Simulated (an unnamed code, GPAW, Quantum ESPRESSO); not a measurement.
# CaPb3S4 (Ca on 25 % of the Pb sites, one arrangement): spectral function in the small cell's zone, part 2 of 8

Wanted: the spectral function A(k,E) of CaPb3S4 (Ca on 25 % of the Pb sites, one arrangement) along the parent's path. Spin–orbit coupling is left out of the bands unless a step names it.

unnamed code, Quantum ESPRESSO 7.5 and GPAW 26.7.0; DFT, PBEsol, plane-wave PAW, default files, scalar-relativistic (the session's first sound run).

So far: The structure; Relaxation.

The structure was built from a prototype and need not be the compound's stable phase.

## Step 3: Unfolding onto the small cell

The supercell folds the bands of 8 small cells together. Projecting each state on the small cell's wave vectors undoes that and gives the initial-state part of what angle-resolved photoemission maps, without matrix elements.

File input.yaml:

```yaml
crystal:
  lattice:
    - [0.0, -5.870125, -5.870125]
    - [5.870125, 5.870125, 0.0]
    - [5.870125, 0.0, 5.870125]
  atoms:
    - { symbol: Pb, position: [0.5, 0.0, 0.0] }
    - { symbol: Pb, position: [0.5, 0.5, 0.0] }
    - { symbol: Pb, position: [0.5, 0.0, 0.5] }
    - { symbol: Pb, position: [0.5, 0.5, 0.5] }
    - { symbol: Pb, position: [0.0, 0.0, 0.0] }
    - { symbol: Ca, position: [0.0, 0.5, 0.0] }
    - { symbol: Ca, position: [0.0, 0.0, 0.5] }
    - { symbol: Pb, position: [0.0, 0.5, 0.5] }
    - { symbol: S, position: [0.2389668546, 0.25, 0.25] }
    - { symbol: S, position: [0.2440708015, 0.7440708015, 0.2440708015] }
    - { symbol: S, position: [0.2440708015, 0.2440708015, 0.7440708015] }
    - { symbol: S, position: [0.2389668546, 0.75, 0.75] }
    - { symbol: S, position: [0.7610331454, 0.25, 0.25] }
    - { symbol: S, position: [0.7559291985, 0.7559291985, 0.2559291985] }
    - { symbol: S, position: [0.7559291985, 0.2559291985, 0.7559291985] }
    - { symbol: S, position: [0.7610331454, 0.75, 0.75] }
kpoints:
  mp_grid: { grid: [4, 4, 4] }
scf:
  occupations: { method: fermi_dirac, width: 0.02 }
  n_extra_bands: 21
hamiltonian:
  xc: pbesol
  pseudopotentials: { kind: paw }
output:
  forces: true
  stress: true
  dos:
    projected: true
    de: 0.05
    e_range: [-30, 12]
    method: { smearing: { sigma: 0.1, scheme: gaussian } }
  eigenstates:
    kpoints:
      - [0.0, 0.0, 0.0]
      - [-0.1, 0.1, 0.0]
      - [-0.2, 0.2, 0.0]
      - [-0.3, 0.3, 0.0]
      - [-0.4, 0.4, 0.0]
      - [-0.5, 0.5, 0.0]
      # [... 31 more points ...]
      - [0.0, 0.25, 0.25]
      - [0.0, 0.125, 0.125]
    e_range: [-12.0, 8.0]
    unfold: { supercell_matrix: [[-2, 0, 0], [0, 0, 2], [0, 2, 0]] }
```

Run with:

```bash
dft run input.yaml --threads 4 --pin off --max-ram 14336MiB --backend cpu --events-out ev --progress --plain --runs-dir out
```

Numbers of over 12 decimals in the logs are rounded to 6 here.

What it wrote:

```text
[...]
Crystal: 16 atoms, lattice volume = 404.550 Å³
Basis set: ecut = 420 eV, 7823 PW (Γ), exchange–correlation on 120×120×120 points (8 copies of the dense FFT grid, shifted against one another)
Bands: 97, of which v1, the nominal top of the filled ones, is band 76 counted from 1 (75 counted from 0)
Symmetry: 16 space group operations
[...]
k-points: 18 of 64
[...]
SCF iter   1: F=—  HF=-81211.457059 eV  |F-HF|=—  |Δ(HF+E_count)|=         —  Δρ=4.55e-3  dr2=1.70e-1  ethr=1.77e-3  ⟨swp⟩=8.5  Hψ=8505  notcnv=0  defer=70
[...]
SCF iter   7: F=-81211.414471 eV  HF=-81211.414471 eV  |F-HF|=0.00e0  |Δ(HF+E_count)|=   3.11e-7  Δρ=1.90e-6  dr2=1.88e-8  ethr=6.58e-11  ⟨swp⟩=12.6  Hψ=9615  notcnv=0
SCF 1 converged in 7 iterations: F = -81211.414471 eV  dr2 = 1.88e-8
[...]
NSCF: frozen V_eff on 39 k-points
SCF converged after 7 iterations
Free energy (F): -81211.414471 eV
[...]
Internal energy: -81211.414471 eV  (E = F + TS)
E sigma→0 (E₀):  -81211.414471 eV
Entropy (-TS):   -0.000000 eV (-0.000 meV/atom)
Fermi energy:    8.391413 eV
[...]
--- Forces (eV/Å), atoms counted from 1 ---
  atom   1  Pb     0.00000000     0.00000000     0.00000000
  atom   2  Pb     0.00000000     0.00000000     0.00000000
  atom   3  Pb     0.00000000     0.00000000    -0.00000000
  atom   4  Pb     0.00000000    -0.00000000    -0.00000000
  atom   5  Pb     0.00000000     0.00000000    -0.00000000
  atom   6  Ca     0.00000000    -0.00000000    -0.00000000
  atom   7  Ca     0.00000000     0.00000000     0.00000000
  atom   8  Pb     0.00000000     0.00000000     0.00000000
  atom   9  S      0.00000000    -0.01229016    -0.01229016
  atom  10  S      0.01160806    -0.00000000     0.00000000
  atom  11  S      0.01160806    -0.00000000     0.00000000
  atom  12  S      0.00000000    -0.01229016    -0.01229016
  atom  13  S      0.00000000     0.01229016     0.01229016
  atom  14  S     -0.01160806     0.00000000    -0.00000000
  atom  15  S     -0.01160806     0.00000000    -0.00000000
  atom  16  S      0.00000000     0.01229016     0.01229016
  max |Σ_I F_I| component: 6.94e-18 eV/Å
--- Stress (GPa, compression-positive) ---
       -0.682651      -0.000000      -0.000000
       -0.000000      -0.658556       0.092661
       -0.000000       0.092661      -0.658556
  P = ⅓ Tr σ = -0.6666 GPa (-6.666 kbar)
--- Band table (eV; the first three rows and the last of 18) ---
  k-point 0: bands = [... 72 lower, 6.3613, 6.3659, 8.0806, 8.1396, 8.6559, 8.6563, 8.9474, 8.9958, ... 17 higher]
  k-point 1: bands = [... 72 lower, 6.2902, 6.7870, 7.1190, 7.3895, 9.3839, 9.5022, 9.5519, 9.6807, ... 17 higher]
  k-point 2: bands = [... 72 lower, 6.3623, 6.3623, 7.0431, 7.0431, 9.7930, 9.7930, 10.4996, 10.4996, ... 17 higher]
  k-point 17: bands = [... 72 lower, 7.0015, 7.0015, 7.0087, 7.0087, 9.9673, 9.9673, 10.1715, 10.1715, ... 17 higher]
```

Elapsed: 37 s, on 4 threads of Arm Neoverse V2, shared host; peak memory 1.7 GiB.

The column dr2 measures how far the density is from self-consistency, as an energy; F and HF (Harris–Foulkes) agree once it is small.

This step gave:

- pressure: -0.6666 GPa
- gap on the k-mesh: 0.5162 eV
- zero of energy: valence-band maximum
- share of occupied states in no projected shell: 0.0061 of the occupied states in the window

A(k,E), total over k along the path and E. Zero: valence-band maximum.

Ten even steps from '0' (0.0 eV⁻¹) to '9' (4.1 eV⁻¹), each cell a mean:
```
013211000233222100011000222200
112243222113322111135333111222
001100000002101100001322112000
000000000000131000012200200000
000000000000000000000022000000
000000000000000000000010000000
000000000000011000011101111000
022200000001101220111000111200
963110001112233469645665100010
011355211222123121200111310011
000002245210120000000000321243
000001000002100000000000022100
000000332430000000000000002233
000000000000000000000000000000
100000000000000001000000000000
011000010000000110100000000001
000211001100012000011000000110
000000000111110000000111211100
000000000000000000000012000000
000000000000000000000000000000
000000000000000000000000000000
000000000000000000000000000000
```
Columns: k along the path (Å⁻¹) from 0 to 4.80 (not evenly spaced); rows upwards: E (eV) from -11.4 to 3.86.

Peaks of A(k,E) at the labelled points: for each region the eleven nearest the zero at most, each over 6 % of that point's highest, and the highest may be left out; weight and spread sum the levels within three half widths or 0.3 eV, so near peaks share levels. Peaks of the spectral function, the first 40 of 58 rows:

```tsv
point	weight on	E (eV)	A (1/eV)	weight near the peak	rms spread of levels (eV)
Γ	total	-6.47	3.486	0.551	0
Γ	total	-2.33	2.062	1.234	0.113
Γ	total	-2.03	12.82	3.136	0.098
Γ	total	2.39	0.918	0.234	0.111
Γ	total	2.85	0.924	0.382	0.189
Γ	total	3.09	1.039	0.286	0.115
X	total	-3.53	3.3	0.495	0
X	total	-3.17	5.602	1.434	0.102
X	total	-2.97	3.278	1.434	0.102
X	total	-2.45	1.095	0.201	0.106
X	total	-2.17	0.412	0.244	0.146
X	total	-2.11	0.408	0.095	0.104
X	total	2.53	3.129	0.854	0.094
X	total	2.71	2.67	0.959	0.129
X	total	2.91	0.876	0.485	0.081
X	total	3.27	0.937	0.142	0
U	total	-3.41	1.976	0.502	0.1
U	total	-2.81	4.876	0.779	0.003
U	total	-2.47	1.558	0.32	0.063
U	total	-2.33	0.969	0.531	0.187
U	total	-2.05	1.419	0.322	0.134
U	total	-1.47	1.403	0.218	0
U	total	2.01	1.076	0.17	0
U	total	2.49	1.312	0.202	0
U	total	2.83	1.385	0.357	0.144
U	total	3.11	1.073	0.567	0.237
U	total	3.39	1.49	0.614	0.199
K	total	-3.41	1.976	0.502	0.1
K	total	-2.81	4.876	0.779	0.003
K	total	-2.47	1.558	0.32	0.063
K	total	-2.33	0.969	0.531	0.187
K	total	-2.05	1.419	0.322	0.134
K	total	-1.47	1.403	0.218	0
K	total	2.01	1.076	0.17	0
K	total	2.49	1.312	0.202	0
K	total	2.83	1.385	0.357	0.144
K	total	3.11	1.073	0.567	0.237
K	total	3.39	1.49	0.614	0.199
L	total	-2.31	2.891	1.282	0.066
L	total	-2.21	6.08	1.295	0.071
```

Edge weights, by row:

```tsv
state (among the solved points)	E (eV)	k1	k2	k3	weight
valence top	0	0.5	0	0	0.48
valence top	0	0.5	0.5	0.5	0.48
valence top	0	0	0	0	0.029
valence top	0	0	0.5	0.5	0.011
conduction bottom	0.516	0	0.5	0	0.489
conduction bottom	0.516	0	0	0.5	0.489
conduction bottom	0.516	0.5	0	0.5	0.011
conduction bottom	0.516	0.5	0.5	0	0.011
```

The DOS has structure finer than the step of the table below, so its rows give means over 1 eV, whole bins alone (the curve runs from -23.4 to 3.63 eV). Peaks (eV: height): total -21.6: 54.2, -16.7: 173, -12.0: 22.6, -2.5: 21.0; S 3p -8.3: 3.43, -2.2: 17.3, -1.9: 14.9, -1.1: 8.88; S 3s -12.0: 19.6; Pb 6s -8.3: 14.0, -1.1: 2.02; Pb 6p -3.5: 3.24, 2.0: 7.85, 2.7: 11.5, 3.1: 9.57.

* holds the states left over by the projection beside any projected weight of its own. Table of DOS by E, zero at the valence-band maximum; means over each step; 7 of 10 lines; values in states/eV/cell:

```tsv
E (eV)	total	S 3p	S 3s	Pb 6s	Pb 6p	Ca 3d*	Ca 4s
-22	7.65	0.0495	0.0186	4.2e-4	0.0145	0	0.00181
-21	4.35	0.0276	0.00942	2.1e-4	0.00750	0	0.00110
-20	0	0	0	0	0	0	0
-19	0	0	0	0	0	0	0
-18	0	0	0	0	0	0	0
-17	59.2	0.133	0.181	0.00422	0.0319	0	0.00506
-16	0.816	0.00110	5.0e-4	3.7e-5	2.7e-4	0	4.6e-5
-15	0	0	0	0	0	0	0
-14	0.0346	2.5e-4	0.0209	0.00752	9.0e-4	0	0.00491
-13	4.47	0.0541	3.03	0.594	0.550	0	0.215
-12	11.5	0.0340	9.52	0.292	1.27	0.0107	0.123
-11	0	0	9.1e-5	0	0	0	0
-10	0	0	0	0	0	0	0
-9	1.27	0.321	0.0365	0.887	0.0164	0.00150	3.6e-4
-8	9.18	1.64	0.761	6.63	0.109	0.0186	0.0137
-7	1.53	0.214	0.299	0.995	0.0195	0.00344	9.9e-4
-6	0.0198	4.1e-4	0.00461	0.0148	0	5.5e-5	1.3e-5
-5	1.97	1.13	0.0150	0.0252	0.761	0.0167	0.00986
-4	9.11	5.90	0.137	0.134	2.59	0.103	0.205
-3	14.7	11.1	0.162	0.263	2.64	0.224	0.193
-2	14.7	12.6	0.0930	0.554	1.03	0.317	0.0792
-1	7.30	5.31	0.0676	1.20	0.481	0.205	0.0166
0	0.261	0.155	0.00566	0.0584	0.0300	0.0107	2.5e-5
1	2.01	0.251	0.278	0.0220	1.32	0.120	0.0145
2	9.07	1.18	0.733	0.0845	5.92	0.996	0.145
3	15.6	2.05	0.248	0.0690	8.29	4.80	0.131
```

Sums over each group's atoms; a table of it gives point samples, which can step over narrow peaks. The DOS of the group by E, zero at the valence-band maximum; 7 of 13 lines; values in states/eV:

```tsv
E (eV)	S9: S 3p	S10: S 3p	Pb1: Pb 6s	S9: S 3s	S10: S 3s	Pb1: Pb 6p	Pb2: Pb 6s
-14	0	0	0	0	0	0	0
-12	0.0127	0.0210	0.213	8.94	7.15	1.19	0.118
-10	0	0	0	0	0	0	0
-8	0.852	0.965	4.17	0.539	0.450	0.106	3.17
-6	0	0	1.5e-5	0	0	0	0
-4	2.90	2.70	0.0984	0.0929	0.0524	1.53	0.0112
-2	6.91	6.63	0.350	0.0281	0.0563	0.769	0.245
0	0.0295	0.0705	0.0432	0	0	5.8e-6	0
2	0.791	0.579	0.0598	0.475	0.381	3.79	0.0101
```

Simulated valence spectra by photon energy, shown to 13 eV, since a deeper line would dwarf them at some energies; the 100 % can be that line's tail at the edge; this run's widths, added to any smearing of the DOS itself: Gaussian 0.2 eV, Lorentzian 0.1 eV plus 0.05 an eV of depth. Table of intensity by binding energy, zero at the valence-band maximum; values in % of the maximum within 13 eV:

```tsv
binding energy (eV)	21.2 eV	40.8 eV	100 eV	1486.7 eV	8047.8 eV
-1.0	0.887	2.42	1.47	1.37	1.41
-0.5	1.31	2.77	1.92	1.62	1.68
0.0	3.00	3.90	3.65	2.51	2.94
0.5	12.1	9.19	12.6	7.23	9.83
1.0	45.6	26.9	46.0	22.9	29.3
1.5	50.5	29.4	51.9	22.8	23.7
2.0	83.5	44.7	85.5	32.6	22.5
2.5	96.0	53.9	94.3	37.2	27.7
3.0	79.7	46.3	73.5	31.7	28.3
3.5	67.6	41.5	59.7	28.2	28.4
4.0	47.4	31.8	40.1	21.0	23.8
4.5	31.7	23.2	25.5	14.9	18.8
5.0	12.2	11.8	10.6	7.41	9.44
5.5	3.52	7.00	4.53	4.54	5.78
6.0	2.17	6.73	3.78	4.78	6.63
6.5	2.21	7.56	4.41	6.74	10.9
7.0	3.91	9.97	7.21	12.7	24.0
7.5	8.27	14.0	12.9	24.5	51.2
8.0	15.3	17.5	19.5	39.1	90.0
8.5	12.5	15.5	15.7	30.8	70.9
9.0	4.23	12.9	7.99	13.9	26.0
9.5	1.52	13.5	6.16	9.97	13.8
10.0	0.833	15.8	6.68	10.5	12.2
10.5	0.556	19.5	8.45	13.1	13.9
11.0	-	26.7	12.7	19.4	19.6
11.5	-	46.7	26.8	40.5	39.5
12.0	-	94.4	62.5	94.0	90.8
12.5	-	86.8	53.9	82.3	82.4
```

Maxima picked by a test of local sharpness, so broad peaks and shoulders can be missing; peaks within 0.45 eV of a curve's cut are left out. Valence peaks, by row:

```tsv
photon energy (eV)	binding energy (eV)	height (% of the maximum within 13 eV)	main shell	its share (%)
21.2	8.198	17.21	S 3p	54.08
21.2	2.348	100	S 3p	86.49
21.2	1.148	50.03	S 3p	84.97
40.8	21.5	83.71	Ca 3p	68.44
40.8	16.8	2363	Pb 5d	99.89
40.8	12.15	100	S 3s	57.97
40.8	8.148	18.01	Pb 5d	47.1
40.8	2.398	55.46	S 3p	46.69
40.8	1.148	29.11	S 3p	44.16
100	21.5	67.66	Ca 3p	88.33
100	16.8	670	Pb 5d	99.57
100	12.15	66.3	S 3s	82.55
100	8.148	20.86	S 3p	47.06
100	2.298	100	S 3p	92.28
100	1.148	50.68	S 3p	89.33
1487	21.5	69.45	Ca 3p	82.28
1487	16.8	1075	Pb 5d	99.71
1487	12.15	100	S 3s	78.89
1487	8.148	42.36	Pb 6s	66.43
1487	2.398	38.22	S 3p	69.85
1487	1.098	24.62	S 3p	53.59
8048	21.45	22.25	Pb 5d	53.45
8048	16.8	1059	Pb 5d	99.78
8048	12.15	97.25	S 3s	69.96
8048	8.198	100	Pb 6s	89.08
8048	3.248	29.39	Pb 6p	64.35
8048	2.498	27.94	Pb 6p	49.32
8048	1.098	30.63	Pb 6s	71.24
```

The intensity has structure finer than the step of the table below, so its rows give means over 2 eV, whole bins alone (the curve runs from -23.4 to 1.43 eV). Peaks (eV: height): S K-beta -2.4: 99.9; S K-beta, E along x -2.4: 101; S K-beta, E along y -2.3: 99.5; S K-beta, E along z -2.3: 99.5; S L2,3 -12.2: 99.4.

Shapes are the site's partial DOS without matrix elements, which overweights lines from ligand s bands. The intensity by emission energy less the core level's binding energy, zero at the valence-band maximum; means over each step; values in % of the unpolarised maximum:

```tsv
emission energy less the core level's binding energy (eV)	S K-beta	S K-beta, E along x	S K-beta, E along y	S K-beta, E along z	S L2,3
-22	0.304	0.305	0.303	0.303	0.307
-20	0.252	0.253	0.252	0.252	0.366
-18	0.402	0.401	0.402	0.402	0.943
-16	0.559	0.558	0.559	0.559	1.98
-14	0.535	0.539	0.533	0.533	11.5
-12	0.886	0.882	0.889	0.889	57.4
-10	2.05	2.05	2.04	2.04	4.54
-8	7.89	7.87	7.90	7.90	6.40
-6	7.04	6.96	7.08	7.08	1.32
-4	49.2	48.9	49.3	49.3	1.70
-2	81.0	81.4	80.8	80.8	1.49
0	15.3	15.2	15.4	15.4	0.335
```

Sums over each group's atoms; left-over states aren't shared out by site. Site centres, by row:

```tsv
group	element	shell	occupied states	centre of occupied part (eV)	centre up to the window's top (eV)
Pb1	Pb	6s	7.724	-7.151	-6.951
Pb1	Pb	6p	6.525	-5.161	-0.6929
Pb1	Pb	5d	39.99	-16.66	-16.66
Pb2	Pb	6s	3.931	-7.29	-7.238
Pb2	Pb	6p	3.007	-5.226	0.3166
Pb2	Pb	5d	20	-16.92	-16.92
Ca6	Ca	4s	0.8705	-7.209	-4.636
Ca6	Ca	3p	11.87	-21.53	-21.53
Ca6	Ca	4p	0.12	-6.586	-5.858
S9	S	3s	7.203	-11.73	-10.67
S9	S	3p	19.59	-2.984	-2.474
S10	S	3s	7.155	-11.69	-10.5
S10	S	3p	19.08	-3.038	-2.518
```

Shapes are the site's partial DOS without matrix elements, which overweights lines from ligand s bands. Emission peaks, by row:

```tsv
line	energy (eV)	height (%)
S K-beta	-8.148	10.39
S K-beta	-2.348	100
S K-beta, E along x	-8.148	10.34
S K-beta, E along x	-2.348	100.9
S K-beta, E along y	-8.148	10.41
S K-beta, E along y	-2.298	99.62
S K-beta, E along z	-8.148	10.41
S K-beta, E along z	-2.298	99.62
S L2,3	-12.15	100
S L2,3	-7.998	9.256
```

Broadened DOS, unweighted empty DOS against E, zero at the valence-band maximum; read off at these points:

```tsv
E (eV)	broadened DOS, unweighted empty DOS (states/eV/cell)
-0.97	0
-0.87	0
-0.77	0
-0.67	0
-0.57	0
-0.47	0
-0.37	4.6e-5
-0.17	0.00104
-0.07	0.00368
0.03	0.0108
0.13	0.0262
0.23	0.0538
0.33	0.0948
0.43	0.149
0.53	0.218
0.63	0.314
0.73	0.465
0.83	0.714
0.93	1.12
1.13	2.52
1.23	3.44
1.33	4.37
1.43	5.19
1.53	5.88
1.63	6.47
1.73	7.10
1.83	7.81
1.93	8.57
2.03	9.28
2.13	9.97
2.23	10.8
2.43	13.3
2.53	14.7
2.63	15.8
2.73	16.5
2.83	16.7
2.93	16.4
3.03	15.9
```

The spectra weight each projected shell by its atomic cross section (Dirac–Hartree–Slater) and angular factor, for linear light with the analyser at 10° from the polarisation. Broadening, on top of any smearing of the DOS itself: a Gaussian of 0.2 eV and a Lorentzian of 0.1 eV plus 0.05 times the binding energy (full widths), Fermi edge at 300 K. Curves are cut 10 eV under the photon energy, above any shell that the free atom's threshold puts out of reach, or at the lower edge of the window: 11 eV at 21.2 eV, 23.4 eV at 40.8 eV, 23.4 eV at 100 eV, 23.4 eV at 1486.7 eV and 23.4 eV at 8047.8 eV. A star in tables and legends marks shells that hold the states left over by the projection (0.6 % of the filled ones), a stand-in for orbitals that the files don't project on. Dipole terms alone, which is rough above 3 keV; no background, satellites or final-state effects.

Share of each shell in the spectrum's area (%), by photon energy:

```tsv
shell	21.2 eV	40.8 eV	100 eV	1486.7 eV	8047.8 eV
Pb 6s	4.4	0.0	0.4	2.6	8.3
Pb 6p	14.5	1.2	0.3	1.1	3.1
Pb 5d	0.0	91.2	69.1	81.0	81.2
Ca 3p	0.0	2.6	7.1	5.0	0.9
S 3s	0.0	2.6	6.5	6.8	6.0
S 3p	78.2	1.7	15.9	3.4	0.4
Ca 3d*	2.8	0.7	0.6	0.0	0.0
```

Cross sections used, in Mb an electron:

```tsv
shell	21.2 eV	40.8 eV	100 eV	1486.7 eV	8047.8 eV
Pb 6s	0.31	0.029	0.014	4.9e-4	2.6e-5
Pb 6p	0.99	0.16	0.014	2.8e-4	1.3e-5
Pb 5d	-	4.5	0.35	0.0037	6.5e-5
Ca 3p	-	0.31	0.22	0.0011	5.2e-6
S 3s	-	0.21	0.12	9.8e-4	1.5e-5
S 3p	1.1	0.14	0.13	2.5e-4	8.4e-7
Ca 3d*	3.3	1.6	0.23	3.2e-5	2.4e-8
```

States with weight above 0.08 nearest the zero at Γ of the zone, within the window kept, -9.0 to 3.9 eV (levels that the program groups as degenerate share a row):

```tsv
E (eV)	weight, total
-6.46	0.55
-2.33	0.25
-2.05	0.92
-2.02	0.95
-1.95	0.94
2.38	0.14
2.61	0.10
2.86	0.13
3.09	0.15
```

States with weight above 0.08 nearest the zero at X of the zone, within the window kept, -9.0 to 3.9 eV (levels that the program groups as degenerate share a row):

```tsv
E (eV)	weight, total
-5.07	0.49
-3.53	0.49
-3.19	0.48
-3.15	0.48
-2.96	0.47
-2.45	0.16
2.52	0.41
2.71	0.38
2.91	0.10
3.27	0.14
```

States with weight above 0.08 nearest the zero at U of the zone, within the window kept, -9.0 to 3.9 eV (levels that the program groups as degenerate share a row):

```tsv
E (eV)	weight, total
-2.80	0.22
-2.80	0.56
-2.47	0.21
-2.33	0.11
-2.05	0.21
-1.46	0.22
2.00	0.17
2.48	0.20
2.83	0.20
3.12	0.15
```

States with weight above 0.08 nearest the zero at K of the zone, within the window kept, -9.0 to 3.9 eV (levels that the program groups as degenerate share a row):

```tsv
E (eV)	weight, total
-2.80	0.22
-2.80	0.56
-2.47	0.21
-2.33	0.11
-2.05	0.21
-1.46	0.22
2.00	0.17
2.48	0.20
2.83	0.20
3.12	0.15
```

The largest force component on a free atom is 0.012 eV/Å, so the atoms are at rest for these settings too.

[end of part 2 of 8]

[Logs are printed without paths, hosts, clocks, repeated set-up lines and the standing remarks that a program may print on its own settings, such as how far it seeks lower states.]

[Hosts, paths, dates, database ids (printed as entryN), source tags and the programs' standing remarks are cut or masked in the printed files.]

[Maps of the electrostatic potential energy from the unnamed code leave out the sawtooth potential of an applied field or a dipole correction, so their vacuum need not be flat; work functions include it.]
